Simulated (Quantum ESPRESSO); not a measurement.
# Carriers in InP, part 4 of 5

Aim: where do the bands of InP have their extrema, how heavy are electrons and holes, and what Seebeck coefficient follows?

Quantum ESPRESSO 7.5; DFT PBEsol, scalar-relativistic, plane waves, GBRV ultrasoft pseudopotentials.

So far, gap on the ground-state mesh (eV): step 2 (a first look on a coarse mesh) 0.566; step 3 (relaxation) 0.597. The relaxed cell has a = 5.859 Å (conventional setting).

## (5) Bands over the whole zone

A mesh of 18×18×18 points at fixed density shows where the extrema lie and feeds the interpolation.

The input, nscf.in:

```
&CONTROL
  verbosity = 'high'
  calculation = 'nscf'
  prefix      = 'x'
  outdir      = './tmp'
  pseudo_dir  = './pseudo'
/
&SYSTEM
  nbnd = 17
  ibrav       = 0
  nat         = 2
  ntyp        = 2
  ecutwfc     = 40.0
  ecutrho     = 240.0
  occupations = 'fixed'
/
&ELECTRONS
  diago_full_acc = .true.
  diago_thr_init = 1.0d-9
  conv_thr         = 1.0d-12
  mixing_beta      = 0.7
  electron_maxstep = 100
/
ATOMIC_SPECIES
 In    114.8180  In.upf
 P      30.9738  P.upf
CELL_PARAMETERS angstrom
     0.000000000    2.929453545    2.929453545
     2.929453545    0.000000000    2.929453545
     2.929453545    2.929453545    0.000000000
ATOMIC_POSITIONS crystal
 In     0.000000000   0.000000000   0.000000000
 P      0.250000000   0.250000000   0.250000000
K_POINTS automatic
 18 18 18 0 0 0
```

Started as:

```
$ OMP_NUM_THREADS=1 mpirun -n 4 pw.x -nk 4 -in nscf.in > nscf.out
```

The program printed:

```text
[banner, memory and clock lines left out]
Program PWSCF v.7.5

     Atomic positions and unit cell read from directory:
     ./tmp/x.save/

     Message from routine setup:
     using ibrav=0 with symmetry is DISCOURAGED, use correct ibrav instead

     G-vector sticks info

     bravais-lattice index     =            0
     lattice parameter (alat)  =       7.8289  a.u.
     unit-cell volume          =     339.3020 (a.u.)^3
     number of atoms/cell      =            2
     number of atomic types    =            2
     number of electrons       =        18.00
     number of Kohn-Sham states=           17
     kinetic-energy cutoff     =      40.0000  Ry
     charge density cutoff     =     240.0000  Ry
     Exchange-correlation= SLA  PW   PSX  PSC
                           (   1   4  10   8   0   0   0)

     celldm(1)=   7.828895  celldm(2)=   0.000000  celldm(3)=   0.000000
     celldm(4)=   0.000000  celldm(5)=   0.000000  celldm(6)=   0.000000

     crystal axes: (cart. coord. in units of alat)
               a(1) = (   0.000000   0.707107   0.707107 )
               a(2) = (   0.707107   0.000000   0.707107 )
               a(3) = (   0.707107   0.707107   0.000000 )

     reciprocal axes: (cart. coord. in units 2 pi/alat)
               b(1) = ( -0.707107  0.707107  0.707107 )
               b(2) = (  0.707107 -0.707107  0.707107 )
               b(3) = (  0.707107  0.707107 -0.707107 )

     PseudoPot. # 1 for In read from file:
     ./pseudo/In.upf
     Pseudo is Ultrasoft + core correction, Zval = 13.0
     Using radial grid of  889 points,  6 beta functions with:
                l(1) =   0
                l(2) =   0
                l(3) =   1
                l(4) =   1
                l(5) =   2
                l(6) =   2
     Q(r) pseudized with  6 coefficients,  rinner =    1.400   1.400   1.400
                                                       1.400   1.400

     PseudoPot. # 2 for P  read from file:
     ./pseudo/P.upf
     Pseudo is Ultrasoft + core correction, Zval =  5.0
     Using radial grid of  903 points,  6 beta functions with:
                l(1) =   0
                l(2) =   0
                l(3) =   1
                l(4) =   1
                l(5) =   2
                l(6) =   2
     Q(r) pseudized with  8 coefficients,  rinner =    1.300   1.300   1.300
                                                       1.300   1.300

     atomic species   valence    mass     pseudopotential
     In               13.00   114.81800     In( 1.00)
     P                 5.00    30.97380     P ( 1.00)

     24 Sym. Ops. (no inversion) found

   Cartesian axes

     site n.     atom                  positions (alat units)
         1        In     tau(   1) = (   0.0000000   0.0000000   0.0000000  )
         2        P      tau(   2) = (   0.3535534   0.3535534   0.3535534  )

   Crystallographic axes

     site n.     atom                  positions (cryst. coord.)
         1        In     tau(   1) = (  0.0000000  0.0000000  0.0000000  )
         2        P      tau(   2) = (  0.2500000  0.2500000  0.2500000  )

     number of k points=   195
                       cart. coord. in units 2pi/alat
        k(    1) = (   0.0000000   0.0000000   0.0000000), wk =   0.0003429
        k(    2) = (   0.0392837   0.0392837  -0.0392837), wk =   0.0027435
        k(    3) = (   0.0785674   0.0785674  -0.0785674), wk =   0.0027435
        k(    4) = (   0.1178511   0.1178511  -0.1178511), wk =   0.0027435
        k(    5) = (   0.1571348   0.1571348  -0.1571348), wk =   0.0027435
        k(    6) = (   0.1964186   0.1964186  -0.1964186), wk =   0.0027435
        [...]

                       cryst. coord.
        k(    1) = (   0.0000000   0.0000000   0.0000000), wk =   0.0003429
        k(    2) = (  -0.0000000  -0.0000000   0.0555556), wk =   0.0027435
        k(    3) = (  -0.0000000  -0.0000000   0.1111111), wk =   0.0027435
        k(    4) = (   0.0000000   0.0000000   0.1666667), wk =   0.0027435
        k(    5) = (  -0.0000000  -0.0000000   0.2222222), wk =   0.0027435
        k(    6) = (  -0.0000000  -0.0000000   0.2777778), wk =   0.0027435
        [...]

     Dense  grid:    21331 G-vectors     FFT dimensions: (  40,  40,  40)

     Smooth grid:    11575 G-vectors     FFT dimensions: (  32,  32,  32)

     Dynamical RAM for                 wfc:       0.38 MB

     Dynamical RAM for     wfc (w. buffer):       0.38 MB

     Dynamical RAM for           str. fact:       0.65 MB

     Dynamical RAM for           local pot:       0.00 MB

     Dynamical RAM for          nlocal pot:       0.80 MB

     Dynamical RAM for                qrad:       2.49 MB

     Dynamical RAM for          rho,v,vnew:       2.44 MB

     Dynamical RAM for           G-vectors:       1.31 MB

     Dynamical RAM for          h,s,v(r/c):       0.05 MB

     Dynamical RAM for          <psi|beta>:       0.01 MB

     Dynamical RAM for                 psi:       0.75 MB

     Dynamical RAM for                hpsi:       0.75 MB

     Dynamical RAM for                spsi:       0.75 MB

     Dynamical RAM for      wfcinit/wfcrot:       0.76 MB

     Dynamical RAM for           addusdens:      15.46 MB

     The potential is recalculated from file :
     ./tmp/x.save/charge-density

     Starting wfcs are   13 randomized atomic wfcs +    4 random wfcs

     Band Structure Calculation
     Davidson diagonalization with overlap

     Computing kpt #:     1  of    49 on this pool

     Computing kpt #:     2  of    49 on this pool

     Computing kpt #:     3  of    49 on this pool

     Computing kpt #:     4  of    49 on this pool

     Computing kpt #:     5  of    49 on this pool

     Computing kpt #:     6  of    49 on this pool

     Computing kpt #:     7  of    49 on this pool

     Computing kpt #:     8  of    49 on this pool

     Computing kpt #:     9  of    49 on this pool

     Computing kpt #:    10  of    49 on this pool

     Computing kpt #:    11  of    49 on this pool

     Computing kpt #:    12  of    49 on this pool

     Computing kpt #:    13  of    49 on this pool

     Computing kpt #:    14  of    49 on this pool

     Computing kpt #:    15  of    49 on this pool

     Computing kpt #:    16  of    49 on this pool

[...]
Computing kpt #:    42  of    49 on this pool

     Computing kpt #:    43  of    49 on this pool

     Computing kpt #:    44  of    49 on this pool

     Computing kpt #:    45  of    49 on this pool

     Computing kpt #:    46  of    49 on this pool

     Computing kpt #:    47  of    49 on this pool

     Computing kpt #:    48  of    49 on this pool

     Computing kpt #:    49  of    49 on this pool

     ethr =  1.00E-09,  avg # of iterations = 45.9

     End of band structure calculation

          k = 0.0000 0.0000 0.0000 (  1459 PWs)   bands (ev):

    -7.2615  -7.2615  -7.2615  -7.1069  -7.1069  -4.6644   6.9029   6.9029
     6.9029   7.5001  10.9016  10.9016  10.9016  15.2423  16.3008  16.3008
    17.9319

          k = 0.0393 0.0393-0.0393 (  1447 PWs)   bands (ev):

    -7.2654  -7.2599  -7.2599  -7.1067  -7.1067  -4.6282   6.3574   6.8613
     6.8613   7.9325  10.9051  10.9641  10.9641  15.4425  16.0891  16.0891
    17.7431

          k = 0.0786 0.0786-0.0786 (  1441 PWs)   bands (ev):

    -7.2770  -7.2553  -7.2553  -7.1065  -7.1065  -4.5210   5.5383   6.7480
     6.7480   8.3874  10.9930  11.1307  11.1307  15.7209  15.7209  15.9206
    17.4376

          k = 0.1179 0.1179-0.1179 (  1432 PWs)   bands (ev):

    -7.2942  -7.2487  -7.2487  -7.1060  -7.1060  -4.3470   4.6782   6.5903
     6.5903   8.6075  11.2922  11.3467  11.3467  15.4421  15.4421  16.1734
    17.6246

     [... levels at further points cut ...]
          k =-0.7071 0.3143-0.0000 (  1444 PWs)   bands (ev):

    -7.4174  -7.1991  -7.1640  -7.1291  -7.0905  -2.1593   1.2205   3.9114
     3.9394  10.9012  11.0993  12.5835  13.1129  16.9844  18.0876  18.7853
    18.8297

     highest occupied, lowest unoccupied level (ev):     6.9029    7.5001

     XML data file, pseudopotentials, collected wavefunctions
```

It took 14 s on 4 MPI ranks of Intel Xeon Platinum 8488C (Sapphire Rapids), shared host; peak memory 0.08 GiB; 57 s of CPU time.

Numbers from this step:

- gap on the band mesh: 0.5971 eV

## (6) Bands along a path

Eigenvalues along a path through the zone show the dispersion between the points of the mesh.

A path through the symmetry points, for the eye.

bands.in, as its differences from nscf.in of step 5:

```diff
@@ -2,3 +2,3 @@
   verbosity = 'high'
-  calculation = 'nscf'
+  calculation = 'bands'
   prefix      = 'x'
@@ -33,3 +33,12 @@
  P      0.250000000   0.250000000   0.250000000
-K_POINTS automatic
- 18 18 18 0 0 0
+K_POINTS crystal
+ 50
+   0.000000000  0.000000000  0.000000000 1
+  -0.062500000 -0.062500000  0.000000000 1
+  -0.125000000 -0.125000000  0.000000000 1
+  -0.187500000 -0.187500000  0.000000000 1
+  -0.250000000 -0.250000000  0.000000000 1
+  -0.312500000 -0.312500000  0.000000000 1
+  -0.375000000 -0.375000000  0.000000000 1
+  -0.437500000 -0.437500000  0.000000000 1
+      [... 42 more points cut here ...]
```

Started as:

```
$ OMP_NUM_THREADS=1 mpirun -n 4 pw.x -nk 4 -in bands.in > bands.out
```

The program printed:

```text
[banner, memory and clock lines left out]
Program PWSCF v.7.5

     Atomic positions and unit cell read from directory:
     ./tmp/x.save/

     Message from routine setup:
     using ibrav=0 with symmetry is DISCOURAGED, use correct ibrav instead

     G-vector sticks info

     bravais-lattice index     =            0
     lattice parameter (alat)  =       7.8289  a.u.
     unit-cell volume          =     339.3020 (a.u.)^3
     number of atoms/cell      =            2
     number of atomic types    =            2
     number of electrons       =        18.00
     number of Kohn-Sham states=           17
     kinetic-energy cutoff     =      40.0000  Ry
     charge density cutoff     =     240.0000  Ry
     Exchange-correlation= SLA  PW   PSX  PSC
                           (   1   4  10   8   0   0   0)

     celldm(1)=   7.828895  celldm(2)=   0.000000  celldm(3)=   0.000000
     celldm(4)=   0.000000  celldm(5)=   0.000000  celldm(6)=   0.000000

     crystal axes: (cart. coord. in units of alat)
               a(1) = (   0.000000   0.707107   0.707107 )
               a(2) = (   0.707107   0.000000   0.707107 )
               a(3) = (   0.707107   0.707107   0.000000 )

     reciprocal axes: (cart. coord. in units 2 pi/alat)
               b(1) = ( -0.707107  0.707107  0.707107 )
               b(2) = (  0.707107 -0.707107  0.707107 )
               b(3) = (  0.707107  0.707107 -0.707107 )

     PseudoPot. # 1 for In read from file:
     ./pseudo/In.upf
     Pseudo is Ultrasoft + core correction, Zval = 13.0
     Using radial grid of  889 points,  6 beta functions with:
                l(1) =   0
                l(2) =   0
                l(3) =   1
                l(4) =   1
                l(5) =   2
                l(6) =   2
     Q(r) pseudized with  6 coefficients,  rinner =    1.400   1.400   1.400
                                                       1.400   1.400

     PseudoPot. # 2 for P  read from file:
     ./pseudo/P.upf
     Pseudo is Ultrasoft + core correction, Zval =  5.0
     Using radial grid of  903 points,  6 beta functions with:
                l(1) =   0
                l(2) =   0
                l(3) =   1
                l(4) =   1
                l(5) =   2
                l(6) =   2
     Q(r) pseudized with  8 coefficients,  rinner =    1.300   1.300   1.300
                                                       1.300   1.300

     atomic species   valence    mass     pseudopotential
     In               13.00   114.81800     In( 1.00)
     P                 5.00    30.97380     P ( 1.00)

     24 Sym. Ops. (no inversion) found

   Cartesian axes

     site n.     atom                  positions (alat units)
         1        In     tau(   1) = (   0.0000000   0.0000000   0.0000000  )
         2        P      tau(   2) = (   0.3535534   0.3535534   0.3535534  )

   Crystallographic axes

     site n.     atom                  positions (cryst. coord.)
         1        In     tau(   1) = (  0.0000000  0.0000000  0.0000000  )
         2        P      tau(   2) = (  0.2500000  0.2500000  0.2500000  )

     number of k points=    50
                       cart. coord. in units 2pi/alat
        k(    1) = (   0.0000000   0.0000000   0.0000000), wk =   0.0400000
        k(    2) = (   0.0000000   0.0000000  -0.0883883), wk =   0.0400000
        k(    3) = (   0.0000000   0.0000000  -0.1767767), wk =   0.0400000
        k(    4) = (   0.0000000   0.0000000  -0.2651650), wk =   0.0400000
        k(    5) = (   0.0000000   0.0000000  -0.3535534), wk =   0.0400000
        k(    6) = (  -0.0000000  -0.0000000  -0.4419417), wk =   0.0400000
        [...]

                       cryst. coord.
        k(    1) = (   0.0000000   0.0000000   0.0000000), wk =   0.0400000
        k(    2) = (  -0.0625000  -0.0625000   0.0000000), wk =   0.0400000
        k(    3) = (  -0.1250000  -0.1250000   0.0000000), wk =   0.0400000
        k(    4) = (  -0.1875000  -0.1875000   0.0000000), wk =   0.0400000
        k(    5) = (  -0.2500000  -0.2500000   0.0000000), wk =   0.0400000
        k(    6) = (  -0.3125000  -0.3125000  -0.0000000), wk =   0.0400000
        [...]

     Dense  grid:    21331 G-vectors     FFT dimensions: (  40,  40,  40)

     Smooth grid:    11575 G-vectors     FFT dimensions: (  32,  32,  32)

     Dynamical RAM for                 wfc:       0.38 MB

     Dynamical RAM for     wfc (w. buffer):       0.38 MB

     Dynamical RAM for           str. fact:       0.65 MB

     Dynamical RAM for           local pot:       0.00 MB

     Dynamical RAM for          nlocal pot:       0.80 MB

     Dynamical RAM for                qrad:       2.49 MB

     Dynamical RAM for          rho,v,vnew:       2.44 MB

     Dynamical RAM for           G-vectors:       1.31 MB

     Dynamical RAM for          h,s,v(r/c):       0.05 MB

     Dynamical RAM for          <psi|beta>:       0.01 MB

     Dynamical RAM for                 psi:       0.75 MB

     Dynamical RAM for                hpsi:       0.75 MB

     Dynamical RAM for                spsi:       0.75 MB

     Dynamical RAM for      wfcinit/wfcrot:       0.76 MB

     Dynamical RAM for           addusdens:      15.46 MB

     The potential is recalculated from file :
     ./tmp/x.save/charge-density

     Starting wfcs are   13 randomized atomic wfcs +    4 random wfcs

     Band Structure Calculation
     Davidson diagonalization with overlap

     Computing kpt #:     1  of    13 on this pool

     Computing kpt #:     2  of    13 on this pool

     Computing kpt #:     3  of    13 on this pool

     Computing kpt #:     4  of    13 on this pool

     Computing kpt #:     5  of    13 on this pool

     Computing kpt #:     6  of    13 on this pool

     Computing kpt #:     7  of    13 on this pool

     Computing kpt #:     8  of    13 on this pool

     Computing kpt #:     9  of    13 on this pool

     Computing kpt #:    10  of    13 on this pool

     Computing kpt #:    11  of    13 on this pool

     Computing kpt #:    12  of    13 on this pool

     Computing kpt #:    13  of    13 on this pool

     ethr =  1.00E-09,  avg # of iterations = 43.8

     End of band structure calculation

          k = 0.0000 0.0000 0.0000 (  1459 PWs)   bands (ev):

    -7.2615  -7.2615  -7.2615  -7.1069  -7.1069  -4.6644   6.9029   6.9029
     6.9029   7.5001  10.9016  10.9016  10.9016  15.2423  16.3008  16.3008
    17.9319

          k = 0.0000 0.0000-0.0884 (  1443 PWs)   bands (ev):

    -7.2704  -7.2574  -7.2574  -7.1082  -7.1055  -4.6034   6.2228   6.7498
     6.7498   8.1714  10.7004  11.1067  11.1067  15.5382  15.6842  16.3348
    18.0646

          k = 0.0000 0.0000-0.1768 (  1439 PWs)   bands (ev):

    -7.2950  -7.2464  -7.2464  -7.1127  -7.1017  -4.4240   5.3209   6.3733
     6.3733   9.0125  10.2414  11.6406  11.6406  14.6093  16.4353  16.4572
    18.4609

          k = 0.0000 0.0000-0.2652 (  1447 PWs)   bands (ev):

    -7.3290  -7.2297  -7.2297  -7.1209  -7.0960  -4.1354   4.4158   5.9127
     5.9127   9.6454   9.7639  12.3681  12.3681  13.8639  16.5972  17.6051
    19.1133

     [... levels at further points cut ...]
          k = 0.0000 0.0000-0.7071 (  1428 PWs)   bands (ev):

    -7.4496  -7.1593  -7.1552  -7.1552  -7.0706  -2.2401   1.0744   4.5380
     4.5380   8.5373   9.0696  15.9646  16.4052  16.4052  17.5485  18.5862
    18.5862

     XML data file, pseudopotentials, collected wavefunctions
```

Elapsed: 4.9 s, on 4 MPI ranks; peak memory 0.08 GiB; 19 s of CPU time.

Electronic bands along the path, in eV, zero at the Fermi or highest occupied level of the dense run; v1 is the highest filled band, c1 the lowest empty one:

```csv
point,v3,v2,v1,c1,c2,c3,c4
Γ,0.00,0.00,0.00,0.60,4.00,4.00,4.00
halfway,-3.38,-1.44,-1.44,2.37,3.04,6.30,6.30
X,-5.83,-2.37,-2.37,1.63,2.17,9.06,9.50
halfway,-5.79,-2.80,-2.27,1.92,2.78,8.27,8.62
U,-5.68,-3.37,-1.98,2.25,4.31,7.41,7.43
jump to K,-5.68,-3.37,-1.98,2.25,4.31,7.41,7.43
halfway,-3.85,-2.06,-0.58,2.76,4.58,4.92,5.10
Γ,0.00,0.00,0.00,0.60,4.00,4.00,4.00
halfway,-3.49,-0.57,-0.57,1.69,4.71,4.71,5.21
L,-5.81,-0.99,-0.99,1.39,4.73,4.73,6.94
halfway,-5.62,-2.75,-1.67,3.09,4.07,5.80,7.12
W,-5.68,-3.01,-2.98,4.20,4.32,5.46,6.07
halfway,-5.76,-2.71,-2.70,2.57,3.02,7.56,7.62
X,-5.83,-2.37,-2.37,1.63,2.17,9.06,9.50
```

The electronic bands as a text plot (rows in eV, shown from -5.8 to 4.0 only):

```
    3.8 |++              +         +++++                +  ++
    3.4 |  ++                                          +    +
    3.0 |    +++++     ++   ++++                      +      +
    2.6 |    +++  +        +    +++                  +       +++
    2.2 |  ++   ++ ++++ +++                         +         + +
    1.7 |         ++++++           ++    ++++++   ++           ++
    1.3 | +                          +         +++
    0.9 |                               +
    0.5 |+                            ++
    0.1 |*                           ****
   -0.3 | *                      *****   ***
   -0.7 | ***                   *  ***  *   ****
   -1.1 |    *              ****                *****
   -1.5 |  ** **           *     **      **         ***
   -1.9 |       ***      **     *  **                  *
   -2.3 |    *     ******                  *         *  *      **
   -2.8 |              *      ** **                   *  * ****
   -3.2 |               **  **                         *****
   -3.6 |     **          **                *
   -4.0 |                       *
   -4.4 |       **                           **
   -4.8 |         *           **
   -5.2 |                   **                 *
   -5.6 |          *********                    *****************
         Γ           X  U|K            Γ         L        W     X
```

The path shows a direct gap of 0.60 eV (valence top at Γ, conduction bottom at Γ).

(Continued in part 5 of 5.)

[Launcher and loader lines and one remark on files are left out of these logs.]

[Logs are printed without paths, hosts, clocks, repeated set-up lines and the standing remarks that a program may print on its own settings, such as how far it seeks lower states.]

[Hosts, paths, dates, database ids (printed as entryN), source tags and the programs' standing remarks are cut or masked in the printed files.]
